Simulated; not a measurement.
# Simulated STM of Cu(100)-(2x1)-O, hollow site, part 3 of 3

Aim: Tersoff-Hamann images and vacuum spectra of Cu(100)-(2x1)-O, hollow site.

Plane-wave DFT, PBEsol, built-in PAW (the session's first sound run).

So far. Step 2 (Relaxation): The work function of the upper face is 5.67 eV. Step 3 (Images and spectra): Over the biases and setpoints the corrugation runs from 0.068 to 0.86 Å.

## 4. The same run with other settings

Level of this step: plane-wave DFT, PBEsol, built-in PAW; Tersoff-Hamann images.

A run with a changed input: it repeats the earlier run that gave the images with kpoints.mp_grid.grid from [12, 24, 1] to [3, 6, 1]; its output block differs too.

Contents of input.yaml:

```yaml
crystal:
  lattice:
    - [5.1053109602, 0.0, 0.0]
    - [0.0, 2.5526554801, 0.0]
    - [0.0, 0.0, 23.3200917081]
  atoms:
    - { symbol: Cu, position: [0.25, 0.5, 0.3644925632] }
    - { symbol: Cu, position: [0.75, 0.5, 0.3644925632] }
    - { symbol: Cu, position: [0.0, 0.0, 0.441893631] }
    - { symbol: Cu, position: [0.5, 0.0, 0.441893631] }
    - { symbol: Cu, position: [0.25, 0.5, 0.5149516003] }
    - { symbol: Cu, position: [0.75, 0.5, 0.5187792917] }
    - { symbol: Cu, position: [-0.0086537476, 0.0, 0.5940166682] }
    - { symbol: Cu, position: [0.5086537476, 0.0, 0.5940166682] }
    - { symbol: O, position: [0.25, 0.5, 0.6230719821] }
kpoints:
  mp_grid: { grid: [3, 6, 1] }
hamiltonian:
  xc: pbesol
scf:
  occupations: { method: fermi_dirac, width: 0.05 }
  convergence: { dr2_threshold: 1.0e-09 }
  n_extra_bands: 20
efield:
  axis: 3
  dipole_correction: true
  ramp_position: 0.97
  ramp_width: 0.06
output:
  band_densities: [{ e_range: [-0.4, 0] }, { e_range: [0, 0.4] }]
  write_potential: true
  write_density: true
  volumetric_format: npy
```

Launch:

```sh
$ dft run input.yaml --threads 4 --pin off --max-ram 6144MiB --backend cpu --events-out ev --progress --plain --runs-dir out
```

Numbers of over 12 decimals in the logs are rounded to 6 here.

The log of the run:

```text
[...]
Crystal: 9 atoms, lattice volume = 303.910 Å³
Basis set: ecut = 420 eV, 5965 PW (Γ)
Bands: 99, of which v1, the nominal top of the filled ones, is band 79 counted from 1 (78 counted from 0)
Symmetry: 4 space group operations
[...]
k-points: 8 of 18
[...]
SCF iter   1: F=—  HF=-53266.983444 eV  |F-HF|=—  |Δ(HF+E_count)|=         —  Δρ=1.23e-2  dr2=4.11e-1  ethr=1.77e-3  p=-0.063 e·Å  D=-3.76e-2 V/Å  ΔV_dip=0.88 eV  dr2_dipole=2.26e-2  V_vac-E_F(+/−)=5.42/4.54 eV  ⟨swp⟩=8.0  Hψ=3674  notcnv=0  defer=46
[...]
SCF iter  15: F=-53266.914762 eV  HF=-53266.914762 eV  |F-HF|=5.60e-9  |Δ(HF+E_count)|=   2.75e-8  Δρ=6.79e-7  dr2=8.28e-10  ethr=1.00e-12  p=-0.079 e·Å  D=-4.70e-2 V/Å  ΔV_dip=1.09 eV  dr2_dipole=2.97e-11  V_vac-E_F(+/−)=5.69/4.60 eV  ⟨swp⟩=14.5  Hψ=3494  notcnv=0
SCF 1 converged in 15 iterations: F = -53266.914762 eV  dr2 = 8.28e-10
[...]
SCF converged after 15 iterations
Free energy (F): -53266.914762 eV
[...]
Internal energy: -53266.894007 eV  (E = F + TS)
E sigma→0 (E₀):  -53266.904385 eV
Entropy (-TS):   -0.020754 eV (-2.306 meV/atom)
Fermi energy:    1.914841 eV
Dipole field:    D = -0.046948 V/Å  (p = -0.078849 e·Å, saw-weighted, corrected)
Work function:   Φ+ = 5.6908 eV   Φ− = 4.5960 eV
[...]
--- Band table (eV; the first three rows and the last of 8) ---
  k-point 0: bands = [... 75 lower, 0.4578, 0.4622, 0.6960, 1.4806, 1.6045, 1.8445, 2.0613, 2.2468, ... 16 higher]
  k-point 1: bands = [... 75 lower, 0.6702, 0.7747, 0.9390, 1.5319, 2.1977, 2.2259, 2.8902, 2.9872, ... 16 higher]
  k-point 2: bands = [... 75 lower, 0.5938, 1.2402, 1.2641, 2.4105, 3.4935, 3.5516, 4.4237, 5.3898, ... 16 higher]
  k-point 7: bands = [... 75 lower, 1.2142, 2.1248, 2.1976, 2.9091, 3.3753, 3.5140, 4.9673, 5.0041, ... 16 higher]
--- Band densities, each state counted as filled ---
  window                                       electrons  max residual (eV)  cut levels
  e_range: [-0.4, 0]                            1.555556             2.8e-6           0
  e_range: [0, 0.4]                             1.555556             2.4e-5           0
```

Run time: 7.6 s. Hardware: 4 threads of Intel Xeon at 2.60GHz (Ice Lake), shared host; peak memory 0.96 GiB.

```tsv
quantity	this run	earlier run	difference
work function, upper face (eV)	5.691	5.675	0.016
work function, lower face (eV)	4.596	4.616	-0.020
dipole along the normal (e·Å)	-0.07885	-0.07624	-0.0026
decay constant at -0.4 V (Å⁻¹)	1.340	1.326	0.014
corrugation at -0.4 V, setpoint from 3.5 Å (Å)	0.3394	0.2850	0.054
decay constant at +0.4 V (Å⁻¹)	1.326	1.305	0.021
corrugation at +0.4 V, setpoint from 3.5 Å (Å)	0.2514	0.1910	0.060
```

What moves beyond 0.01 in its unit (for the dipole 0.5 % and 5e-5 e·Å, for corrugations under 0.1 Å a tenth of their size): dipole along the normal (-0.00261 e·Å), corrugation at +0.4 V, setpoint from 3.5 Å (+0.0604 Å), corrugation at -0.4 V, setpoint from 3.5 Å (+0.0544 Å), decay constant at +0.4 V (+0.0209 Å⁻¹) and work function, lower face (-0.0201 eV), among others.

The change shows in the results, which are not taken further.

## 5. The same run with other settings

An input spoilt on purpose, to show how the run answers: it repeats the earlier run that gave the images with scf.n_extra_bands from 20 to 0 and scf.occupations from method: fermi_dirac, width: 0.05 to method: fermi_dirac, width: 0.3, and scf.max_iter set to 60; its output block differs too.

Edit input.yaml of step 4 so:

```diff
@@ -16,3 +16,3 @@
 kpoints:
-  mp_grid: { grid: [3, 6, 1] }
+  mp_grid: { grid: [12, 24, 1] }
 hamiltonian:
@@ -20,5 +20,6 @@
 scf:
-  occupations: { method: fermi_dirac, width: 0.05 }
+  occupations: { method: fermi_dirac, width: 0.3 }
   convergence: { dr2_threshold: 1.0e-09 }
-  n_extra_bands: 20
+  n_extra_bands: 0
+  max_iter: 60
 efield:
```

The log of the run:

```text
Error: inconsistent input (scf.n_extra_bands, scf.occupations.method): n_bands = 79 leaves no empty band above the 79 bands per channel that the deck's 158 electrons occupy, and the occupations search for the Fermi level (a smearing at a finite width, or tetrahedra): a level found among occupied bands alone can fill a metal as an insulator; raise scf.n_extra_bands until at least 80 bands are solved (omitted, it auto-derives to 104) (see scf.n_extra_bands in the input reference)
```

It took 0.1 s on 4 threads; peak memory 0.1 GiB.

The input was rejected at the start.

The program's message: “Error: inconsistent input (scf.n_extra_bands, scf.occupations.method): n_bands = 79 leaves no empty band above the 79 bands per channel that the deck's 158 electrons occupy, and the occupations search …”

The fault put into the input: too few bands.

## 6. What came out

* work function: 5.67 eV
* filled states, sample bias -0.05 V, setpoint the mean density at 3.5 Å: corrugation 0.23 Å, highest over O
* filled states, sample bias -0.4 V, setpoint the mean density at 3.5 Å: corrugation 0.29 Å, highest over O
* filled states, sample bias -1.2 V, setpoint the mean density at 3.5 Å: corrugation 0.34 Å, highest over O
* empty states, sample bias +0.05 V, setpoint the mean density at 3.5 Å: corrugation 0.86 Å, highest over O
* empty states, sample bias +0.4 V, setpoint the mean density at 3.5 Å: corrugation 0.19 Å, highest over O
* empty states, sample bias +1.2 V, setpoint the mean density at 3.5 Å: corrugation 0.068 Å, highest over O

What this shows: The bright spots lie over O in the filled states and over O in the empty states, with corrugations from 0.068 to 0.86 Å. Between 3 and 5 Å the density falls as exp(−2κz) with κ from 1.27 to 1.37 Å⁻¹, so the current drops by a factor of 13 to 16 per ångström. Windows of 0.1 eV or less hold few states of the mesh, so their images are sensitive to sampling. The Tersoff-Hamann model takes an s-wave tip and leaves out forces between tip and sample. The in-plane cell was held at the value typed in, not relaxed.

[Logs are printed without paths, hosts, clocks, repeated set-up lines and the standing remarks that a program may print on its own settings, such as how far it seeks lower states.]

[Hosts, paths, dates, database ids (printed as entryN), source tags and the programs' standing remarks are cut or masked in the printed files.]
